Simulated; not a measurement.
## AlAs wire along [110], 10 atoms a period, H-terminated: bands under strain

What gap, if any, does the AlAs wire along [110], 10 atoms a period, H-terminated have, and how does it change under strain?

Calculated with an electronic-structure code; DFT PBE, plane waves, PAW; relaxation of a wire's period, in the first sound run; inputs show where later runs differ.

### Step 1. Set-up

The cell holds 20 atoms: 10 H, 5 Al and 5 As. Cell: a = 15.764 Å, b = 15.441 Å, c = 4.052 Å, α = 90.0°, β = 90.0°, γ = 90.0°. Vacuum lies along a and b. The structure's axis is c.

### Step 2. Relaxing the period

Band widths follow the bond lengths, so the wire is relaxed first. The atoms and the third cell vector are free; the box across stays fixed as vacuum. A Fermi-Dirac smearing is set since the result may be a metal. The pressure printed is a third of the stress's trace over the whole box, vacuum included; only the stress along the axis is relaxed.

input.yaml reads:

```yaml
crystal:
  lattice:
    - [15.764, 0.0, 0.0]
    - [0.0, 15.441, 0.0]
    - [0.0, 0.0, 4.0517218562]
  atoms:
    - { symbol: H, position: [0.305820413, 0.351393105, 0.0] }
    - { symbol: Al, position: [0.363321043, 0.434412315, 0.0] }
    - { symbol: As, position: [0.635935861, 0.303212203, 0.0] }
    - { symbol: H, position: [0.692703999, 0.221250562, 0.0] }
    - { symbol: Al, position: [0.726807467, 0.434412315, 0.0] }
    - { symbol: H, position: [0.215681299, 0.565612427, 0.312353549] }
    - { symbol: H, position: [0.784308097, 0.434412315, 0.316383917] }
    - { symbol: As, position: [0.454192649, 0.696812539, 0.5] }
    - { symbol: As, position: [0.454192649, 0.434412315, 0.5] }
    - { symbol: H, position: [0.487563626, 0.220192993, 0.5] }
    - { symbol: H, position: [0.510960786, 0.77877418, 0.5] }
    - { symbol: Al, position: [0.545064255, 0.303212203, 0.5] }
    - { symbol: Al, position: [0.545064255, 0.565612427, 0.5] }
    - { symbol: H, position: [0.784308097, 0.434412315, 0.683616083] }
    - { symbol: H, position: [0.215681299, 0.565612427, 0.687646451] }
    - { symbol: As, position: [0.272449437, 0.565612427, 0.0] }
    - { symbol: H, position: [0.305820413, 0.77983175, 0.0] }
    - { symbol: Al, position: [0.363321043, 0.696812539, 0.0] }
    - { symbol: As, position: [0.635935861, 0.565612427, 0.0] }
    - { symbol: H, position: [0.692703999, 0.647574068, 0.0] }
kpoints:
  mp_grid: { grid: [1, 1, 20] }
scf:
  occupations: { method: fermi_dirac, width: 0.05 }
hamiltonian:
  xc: pbe
relax:
  cell: { fix: [a, b, alpha, beta, gamma] }
  max_steps: 45
  f_tol: 0.03
```

Run with:

```
dft run input.yaml --threads 4 --pin off --max-ram 16384MiB --backend cpu --events-out ev --progress --plain --runs-dir out
```

Numbers of over 12 decimals in the logs are rounded to 6 here.

The log of the run:

```text
Engine: dft, aarch64-unknown-linux-gnu
Pseudopotentials: kind: paw
Pseudopotential: H, paw, valence charge 1, recommended cutoff 420 eV (normal), H.paw
Pseudopotential: Al, paw, valence charge 3, recommended cutoff 420 eV (normal), Al.paw
Pseudopotential: As, paw, valence charge 15, recommended cutoff 420 eV (normal), As.paw
Functional definition: PBE
  parameter kappa = 0.804
  parameter beta = 0.066725
  exchange = pbe_x(kappa = kappa, mu = beta*pi^2/3)
  correlation = pbe_c(beta = beta)
Crystal: 20 atoms, lattice volume = 986.237 Å³
Basis set: ecut = 420 eV, 19287 PW (Γ), exchange–correlation on 216×216×60 points (8 copies of the dense FFT grid, shifted against one another)
Bands: 70, of which v1, the nominal top of the filled ones, is band 50 counted from 1 (49 counted from 0)
Symmetry: 2 space group operations
Space group: Pm (ITA 6), of the structure as read, at distance tolerance 1.0e-4 Å
k-points: 11 of 20
Non-local potential: H, projectors of the file, l = 0: 2, l = 1: 1
Non-local potential: Al, projectors of the file, l = 0: 2, l = 1: 2, l = 2: 1
Non-local potential: As, projectors of the file, l = 0: 2, l = 1: 2, l = 2: 3, l = 3: 1
PAW form: soft (Blöchl's): semilocal exchange-correlation on the pseudo side does not see the compensation charge
PAW one-centre angular grid: H, 110 points (default); XC on 64 Gauss nodes
PAW one-centre angular grid: Al, 110 points (default); XC on 64 Gauss nodes
PAW one-centre angular grid: As, 590 points (default); XC on 64 Gauss nodes
Initial density: superposition of atomic densities (neutral atoms: chi_scale 0, normalization atom), corrected by the library's trained network
Initial wavefunctions: pseudopotential atomic-orbital guess
Functional: x = pbe(κ = 0.804, μ = 0.219515), c = pbe(β = 0.066725)
SCF iter   1: F=—  HF=-27126.668327 eV  |F-HF|=—  |Δ(HF+E_count)|=         —  Δρ=3.62e-3  dr2=7.58e-1  ethr=1.77e-3  ⟨swp⟩=7.0  Hψ=3548  notcnv=0  defer=25
preconditioner: auto → Resta (q_TF=auto, 1.863 Å⁻¹)  ε∞=1.9  [insulator: Δε(μ)=0.946 eV  Ē_g=8.999 eV  σ=0.050 eV  W_gap=1.00  n_scr=110 (ndim 8)  ℏωp=8.4 eV  f_vac=0.630  D(μ)=0.00/eV (n_scr^D=0)  ε∞_Penn≈1.9  vacuum switching on, ρ_ref=5.9e-3 e/Å³]
SCF iter   2: F=—  HF=-27126.595589 eV  |F-HF|=—  |Δ(HF+E_count)|=   7.27e-2  Δρ=4.86e-3  dr2=1.61e0  ethr=7.58e-4  ⟨swp⟩=3.2  Hψ=1139  notcnv=0  defer=134
preconditioner: auto → LDOS  [insulator: Δε(μ)=0.189 eV  Ē_g=8.819 eV  σ=0.050 eV  W_gap=0.53  n_scr=110 (ndim 8)  ℏωp=8.3 eV  f_vac=0.630  D(μ)=2.97/eV (n_scr^D=8)  ε∞_Penn≈1.9  β→1.0]
SCF iter   3: F=—  HF=-27126.480490 eV  |F-HF|=—  |Δ(HF+E_count)|=   1.15e-1  Δρ=1.28e-3  dr2=8.64e-2  ethr=7.58e-4  ⟨swp⟩=2.9  Hψ=973  notcnv=0  defer=125
SCF iter   4: F=—  HF=-27126.475008 eV  |F-HF|=—  |Δ(HF+E_count)|=   5.48e-3  Δρ=4.29e-4  dr2=5.57e-3  ethr=8.64e-5  ⟨swp⟩=2.1  Hψ=870  notcnv=0  defer=123
SCF iter   5: F=—  HF=-27126.476791 eV  |F-HF|=—  |Δ(HF+E_count)|=   1.78e-3  Δρ=6.72e-4  dr2=1.99e-2  ethr=5.57e-6  ⟨swp⟩=2.0  Hψ=845  notcnv=0  defer=123
SCF iter   6: F=—  HF=-27126.475660 eV  |F-HF|=—  |Δ(HF+E_count)|=   1.13e-3  Δρ=1.20e-4  dr2=4.82e-4  ethr=5.57e-6  ⟨swp⟩=2.0  Hψ=781  notcnv=0  defer=123
SCF iter   7: F=—  HF=-27126.475708 eV  |F-HF|=—  |Δ(HF+E_count)|=   4.78e-5  Δρ=6.91e-5  dr2=4.61e-5  ethr=4.82e-7  ⟨swp⟩=1.6  Hψ=780  notcnv=0  defer=123
SCF iter   8: F=—  HF=-27126.475970 eV  |F-HF|=—  |Δ(HF+E_count)|=   2.62e-4  Δρ=4.32e-5  dr2=2.09e-5  ethr=4.61e-8  ⟨swp⟩=2.0  Hψ=902  notcnv=0  defer=123
SCF iter   9: F=—  HF=-27126.475978 eV  |F-HF|=—  |Δ(HF+E_count)|=   8.84e-6  Δρ=1.89e-5  dr2=4.24e-6  ethr=2.09e-8  ⟨swp⟩=2.0  Hψ=837  notcnv=0  defer=123
SCF iter  10: F=—  HF=-27126.475981 eV  |F-HF|=—  |Δ(HF+E_count)|=   2.94e-6  Δρ=6.14e-6  dr2=3.38e-7  ethr=4.24e-9  ⟨swp⟩=2.0  Hψ=831  notcnv=0  defer=123
SCF iter  11: F=-27126.475982 eV  HF=-27126.475982 eV  |F-HF|=1.30e-7  |Δ(HF+E_count)|=   7.24e-7  Δρ=2.31e-6  dr2=6.85e-8  ethr=1.00e-10  ⟨swp⟩=5.0  Hψ=2225  notcnv=0
SCF 1 converged in 11 iterations: F = -27126.475982 eV  dr2 = 6.85e-8
  greatest PAW one-centre occupation: 0.999 electrons in one spin orbital (limit 2), on the As atom at site 15 (counted from 0), in its partial waves of l = 2
relax step   1: F+E_penalty+E_count = -27126.47598217 eV  Δ(F+E_penalty+E_count) = +0.000e0 eV  max|allowed force component| = 8.343e-1 eV/Å  Δτ_max = 0.0000 Å  P = +0.435 GPa  Ω = 986.237 Å³  fix = [a, b, alpha, beta, gamma]  reactions: a +0.159, b +0.132 GPa; gamma +0.141 GPa/rad  (11 SCF iters, dr2 threshold 1.00e-7 eV, accepted)
Crystal: 20 atoms, lattice volume = 1010.380 Å³
Basis set: ecut = 420 eV, 19695 PW (Γ), exchange–correlation on 216×216×60 points (8 copies of the dense FFT grid, shifted against one another)
Initial density: handed on by an earlier stage of this run
Initial wavefunctions: those handed on with the density
iter 1 solved again at ethr=6.48e-4 eV; its pass at ethr=3.10e-3 eV (dr2=6.48e-1 eV) is discarded
SCF iter   1: F=—  HF=-27127.397745 eV  |F-HF|=—  |Δ(HF+E_count)|=         —  Δρ=8.47e-3  dr2=6.52e-1  ethr=6.48e-4  ⟨swp⟩=3.7  Hψ=4289  notcnv=0
preconditioner: auto → Resta (q_TF=auto, 1.856 Å⁻¹)  ε∞=1.8  [insulator: Δε(μ)=0.883 eV  Ē_g=8.981 eV  σ=0.050 eV  W_gap=1.00  n_scr=110 (ndim 8)  ℏωp=8.3 eV  f_vac=0.634  D(μ)=0.00/eV (n_scr^D=0)  ε∞_Penn≈1.8  vacuum switching on, ρ_ref=5.9e-3 e/Å³]
SCF iter   2: F=—  HF=-27127.261037 eV  |F-HF|=—  |Δ(HF+E_count)|=   1.37e-1  Δρ=3.97e-3  dr2=1.20e-1  ethr=6.48e-4  ⟨swp⟩=3.4  Hψ=1271  notcnv=0
SCF iter   3: F=—  HF=-27127.247096 eV  |F-HF|=—  |Δ(HF+E_count)|=   1.39e-2  Δρ=9.04e-4  dr2=2.00e-2  ethr=1.20e-4  ⟨swp⟩=3.3  Hψ=1336  notcnv=0  defer=54
SCF iter   4: F=—  HF=-27127.243465 eV  |F-HF|=—  |Δ(HF+E_count)|=   3.63e-3  Δρ=2.52e-4  dr2=9.03e-4  ethr=2.00e-5  ⟨swp⟩=2.1  Hψ=948  notcnv=0  defer=63
SCF iter   5: F=—  HF=-27127.243733 eV  |F-HF|=—  |Δ(HF+E_count)|=   2.68e-4  Δρ=7.23e-5  dr2=8.53e-5  ethr=9.03e-7  ⟨swp⟩=2.0  Hψ=1264  notcnv=0  defer=63
SCF iter   6: F=—  HF=-27127.243745 eV  |F-HF|=—  |Δ(HF+E_count)|=   1.21e-5  Δρ=2.12e-5  dr2=9.81e-6  ethr=8.53e-8  ⟨swp⟩=2.0  Hψ=1214  notcnv=0  defer=63
SCF iter   7: F=-27127.243748 eV  HF=-27127.243748 eV  |F-HF|=5.28e-7  |Δ(HF+E_count)|=   2.47e-6  Δρ=6.64e-6  dr2=4.82e-7  ethr=2.00e-9  ⟨swp⟩=4.4  Hψ=2419  notcnv=0
SCF 2 converged in 7 iterations: F = -27127.243748 eV  dr2 = 4.82e-7
[...]
relax step   4: F+E_penalty+E_count = -27127.33229504 eV  Δ(F+E_penalty+E_count) = -1.521e-2 eV  max|allowed force component| = 3.280e-2 eV/Å  Δτ_max = 0.0427 Å  P = -0.021 GPa  Ω = 1030.639 Å³  energy of the carried Pulay correction = -7.225e-3 eV  fix = [a, b, alpha, beta, gamma]  reactions: a -0.014, b -0.028 GPa; gamma -0.011 GPa/rad  (5 SCF iters, dr2 threshold 2.00e-6 eV, accepted)
[...]
relax step   5: F+E_penalty+E_count = -27127.33488058 eV  Δ(F+E_penalty+E_count) = -2.586e-3 eV  max|allowed force component| = 4.083e-2 eV/Å  Δτ_max = 0.0344 Å  P = -0.001 GPa  Ω = 1030.246 Å³  energy of the carried Pulay correction = -7.162e-3 eV  fix = [a, b, alpha, beta, gamma]  reactions: a -0.011, b +0.016 GPa; gamma -0.012 GPa/rad  (7 SCF iters, dr2 threshold 6.73e-8 eV, accepted)
[...]
relax step   6: F+E_penalty+E_count = -27127.33880047 eV  Δ(F+E_penalty+E_count) = -3.920e-3 eV  max|allowed force component| = 4.189e-2 eV/Å  Δτ_max = 0.0724 Å  P = -0.005 GPa  Ω = 1030.072 Å³  energy of the carried Pulay correction = -7.134e-3 eV  fix = [a, b, alpha, beta, gamma]  reactions: a -0.010, b -0.001 GPa; gamma +0.002 GPa/rad  (7 SCF iters, dr2 threshold 1.04e-7 eV, accepted)
[...]
relax step   7: F+E_penalty+E_count = -27127.34016169 eV  Δ(F+E_penalty+E_count) = -1.361e-3 eV  max|allowed force component| = 2.484e-2 eV/Å  Δτ_max = 0.0347 Å  P = -0.009 GPa  Ω = 1029.794 Å³  energy of the carried Pulay correction = -7.090e-3 eV  fix = [a, b, alpha, beta, gamma]  reactions: a -0.013, b -0.018 GPa; gamma +0.008 GPa/rad  (6 SCF iters, dr2 threshold 1.10e-7 eV, accepted)
Initial wavefunctions: pseudopotential atomic-orbital guess (no wavefunctions were taken with the density)
iter 1 solved again at ethr=2.69e-7 eV; its pass at ethr=3.10e-3 eV (dr2=2.69e-4 eV) is discarded
SCF iter   1: F=—  HF=-27127.344205 eV  |F-HF|=—  |Δ(HF+E_count)|=         —  Δρ=1.05e-4  dr2=6.63e-6  ethr=2.69e-7  ⟨swp⟩=4.6  Hψ=5860  notcnv=0
preconditioner: auto → Resta (q_TF=auto, 1.850 Å⁻¹)  ε∞=1.8  [insulator: Δε(μ)=1.074 eV  Ē_g=8.945 eV  σ=0.050 eV  W_gap=1.00  n_scr=110 (ndim 8)  ℏωp=8.2 eV  f_vac=0.633  D(μ)=0.00/eV (n_scr^D=0)  ε∞_Penn≈1.8  vacuum switching on, ρ_ref=5.8e-3 e/Å³]
SCF iter   2: F=—  HF=-27127.347861 eV  |F-HF|=—  |Δ(HF+E_count)|=   3.66e-3  Δρ=5.34e-5  dr2=1.70e-6  ethr=6.63e-9  ⟨swp⟩=3.2  Hψ=1592  notcnv=0
SCF iter   3: F=—  HF=-27127.349498 eV  |F-HF|=—  |Δ(HF+E_count)|=   1.64e-3  Δρ=8.52e-6  dr2=3.11e-7  ethr=1.70e-9  ⟨swp⟩=2.7  Hψ=1214  notcnv=0
SCF iter   4: F=—  HF=-27127.349559 eV  |F-HF|=—  |Δ(HF+E_count)|=   6.12e-5  Δρ=1.20e-6  dr2=1.20e-8  ethr=3.11e-10  ⟨swp⟩=2.0  Hψ=1315  notcnv=0
SCF iter   5: F=—  HF=-27127.349559 eV  |F-HF|=—  |Δ(HF+E_count)|=   4.95e-7  Δρ=3.37e-7  dr2=1.88e-9  ethr=1.20e-11  ⟨swp⟩=2.0  Hψ=1004  notcnv=0
SCF iter   6: F=-27127.349559 eV  HF=-27127.349559 eV  |F-HF|=7.97e-10  |Δ(HF+E_count)|=   5.59e-9  Δρ=1.28e-7  dr2=1.86e-10  ethr=1.00e-12  ⟨swp⟩=3.0  Hψ=2629  notcnv=0
SCF 8 converged in 6 iterations: F = -27127.349559 eV  dr2 = 1.86e-10
relax step   8: F+E_penalty+E_count = -27127.34955945 eV  Δ(F+E_penalty+E_count) = -9.398e-3 eV  max|allowed force component| = 2.437e-2 eV/Å  Δτ_max = 0.0000 Å  P = -0.000 GPa  Ω = 1029.794 Å³  fix = [a, b, alpha, beta, gamma]  reactions: a -0.009, b -0.014 GPa; gamma +0.008 GPa/rad  stress off target by 2.22e-2 GPa on what of the cell is left free  SCF on the basis re-selected at this cell (its energy is not comparable with the rows above)  (6 SCF iters)
basis re-selected at this cell: Δ(F+E_penalty+E_count) = -9.398e-3 eV, ΔP = +0.008 GPa vs the last step (what re-selecting the basis moved, of the pressure what is left beyond the Pulay correction that the steps carried, after the strain that the cell walked since its last selection, with what the two solves' SCF thresholds leave and, on support functions, any second-order correction that the steps lacked; it is no m [...]
SCF converged after 6 iterations
Free energy (F): -27127.349559 eV
Harris-Foulkes:  -27127.349559 eV  (|F-HF|=7.97e-10)
Internal energy: -27127.349556 eV  (E = F + TS)
E sigma→0 (E₀):  -27127.349558 eV
Entropy (-TS):   -0.000004 eV (-0.000 meV/atom)
Fermi energy:    -1.088449 eV
--- Per-component energies (eV) ---
  E_band       = -2216.541122
  E_kinetic    = 756.168578
  E_local      = -34592.140890  (includes V_loc(G=0)·N_el)
  E_nonlocal   = -3282.314955
  E_hartree    = 17209.812698
  E_xc         = -677.242769
  E_vxc        = -646.850957  (∫ρ·V_xc dr)
  E_paw        = -11522.086022  (= ΣΔE_a)
  E_vpaw       = 1128.982191  (= ΣTr[D̂ρ^β])
  E_aug_tail   = -0.011842  (compensation charges beyond the density's cutoff)
  E_ewald      = 4980.465647
  E_smearing   = -0.000004  (= −TS)
  E_closure    = 0.000000  (closes the sum)
  Σ components = -27127.349559   (vs F -27127.349559, Δ=0.00e0)
--- Forces (eV/Å), atoms counted from 1 ---
  atom   1  H     -0.00245457     0.00490855     0.00000000
  atom   2  Al     0.00971729    -0.01101594     0.00000000
  atom   3  As    -0.00512803    -0.01229359     0.00000000
  atom   4  H      0.00716262     0.01210274     0.00000000
  atom   5  Al     0.00718481     0.00725913     0.00000000
  atom   6  H     -0.01247423    -0.00053768     0.00912692
  atom   7  H     -0.00291399     0.00023822    -0.00387338
  atom   8  As    -0.00955124     0.00351441     0.00000000
  atom   9  As     0.00838037    -0.01495158     0.00000000
  atom  10  H      0.01130474     0.01949735     0.00000000
  atom  11  H      0.00135357    -0.00918343     0.00000000
  atom  12  Al    -0.01257666    -0.02436884     0.00000000
  atom  13  Al    -0.00423032     0.00344436     0.00000000
  atom  14  H     -0.00291399     0.00023822     0.00387338
  atom  15  H     -0.01247423    -0.00053768    -0.00912692
  atom  16  As     0.02395257     0.01495351     0.00000000
  atom  17  H      0.00309950    -0.00676825     0.00000000
  atom  18  Al    -0.00012236     0.00850550     0.00000000
  atom  19  As     0.00026531     0.02114309     0.00000000
  atom  20  H     -0.00757461    -0.01614060     0.00000000
  max |Σ_I F_I| component: 7.48e-6 eV/Å
--- Stress (GPa, compression-positive) ---
       -0.009423      -0.008411       0.000000
       -0.008408      -0.013604       0.000000
        0.000000       0.000000       0.022172
  P = ⅓ Tr σ = -0.0003 GPa (-0.003 kbar)
--- Relaxed structure (7 steps of the walk, 7 accepted, 1 SCFs on fresh bases) ---
  F+E_penalty+E_count = -27127.34955945 eV   max|allowed force component| = 2.437e-2 eV/Å   (the final SCF, on the basis selected at the relaxed cell)
  cell:  # Å, volume = 1029.7942 Å³
    - [15.764, 0, 0.0]
    - [0, 15.441, 0.0]
    - [0.0, 0.0, 4.230665]
  atoms:
    - { symbol: H, position: [0.297742, 0.344752, 0.0] }
    - { symbol: Al, position: [0.365614, 0.420792, 0.0] }
    - { symbol: As, position: [0.630704, 0.316223, 0.0] }
    - { symbol: H, position: [0.681923, 0.232428, 0.0] }
    - { symbol: Al, position: [0.740970, 0.434912, 0.0] }
    - { symbol: H, position: [0.223545, 0.568984, 0.265833] }
    - { symbol: H, position: [0.793195, 0.440389, 0.312896] }
    - { symbol: As, position: [0.448784, 0.691273, 0.5] }
    - { symbol: As, position: [0.450908, 0.431707, 0.5] }
    - { symbol: H, position: [0.489087, 0.213052, 0.5] }
    - { symbol: H, position: [0.506875, 0.770048, 0.5] }
    - { symbol: Al, position: [0.544950, 0.299266, 0.5] }
    - { symbol: Al, position: [0.543394, 0.560483, 0.5] }
    - { symbol: H, position: [0.793195, 0.440389, 0.687104] }
    - { symbol: H, position: [0.223545, 0.568984, 0.734167] }
    - { symbol: As, position: [0.288067, 0.565745, 0.0] }
    - { symbol: H, position: [0.302504, 0.791961, 0.0] }
    - { symbol: Al, position: [0.363293, 0.709868, 0.0] }
    - { symbol: As, position: [0.628729, 0.555533, 0.0] }
    - { symbol: H, position: [0.674815, 0.642401, 0.0] }
```

Run time: 2.3 min. Hardware: 4 threads of Arm Neoverse V1, shared host; peak memory 2 GiB.

Step by step:

```tsv
step	energy less that of the first step (eV)	largest force component (eV/Å)	pressure (GPa)	volume (Å³)
1	0.0000	0.8343	0.43	986.24
2	-0.7678	0.4514	0.09	1010.38
3	-0.8411	0.3141	-0.02	1030.34
4	-0.8563	0.0328	-0.02	1030.64
5	-0.8589	0.0408	0.00	1030.25
6	-0.8628	0.0419	0.00	1030.07
7	-0.8642	0.0248	-0.01	1029.79
8*	-0.8736	0.0244	0.00	1029.79
```

Relaxation steps marked * repeat the geometry before them on a plane-wave basis chosen anew for their cell, so energy and pressure can jump there.

Forces are held to the 2 operations that the run works with; a distortion that breaks them can't arise in this run.

```tsv
cell as run	before	after	change
c (Å)	4.052	4.231	+4.4 %
```

The atoms that moved most (Å, along periodic axes as changes of fractional coordinates times the final cell, across vacuum about the mean position):

```tsv
atom	dx	dy	dz	length
H20	-0.282	-0.080	0.000	0.293
As16	0.246	0.002	0.000	0.246
H4	-0.170	0.173	0.000	0.242
H15	0.124	0.052	0.197	0.238
H6	0.124	0.052	-0.197	0.238
Al5	0.223	0.008	0.000	0.223
As3	-0.082	0.201	0.000	0.217
Al2	0.036	-0.210	0.000	0.213
```

This step gave:

* cell length along the wire: 4.231 Å

The cell's length comes to 4.231 Å with spin left out.

(Part 1 of 3 ends here.)

[Logs are printed without paths, hosts, clocks, repeated set-up lines and the standing remarks that a program may print on its own settings, such as how far it seeks lower states.]

[Hosts, paths, dates, database ids (printed as entryN), source tags and the programs' standing remarks are cut or masked in the printed files.]
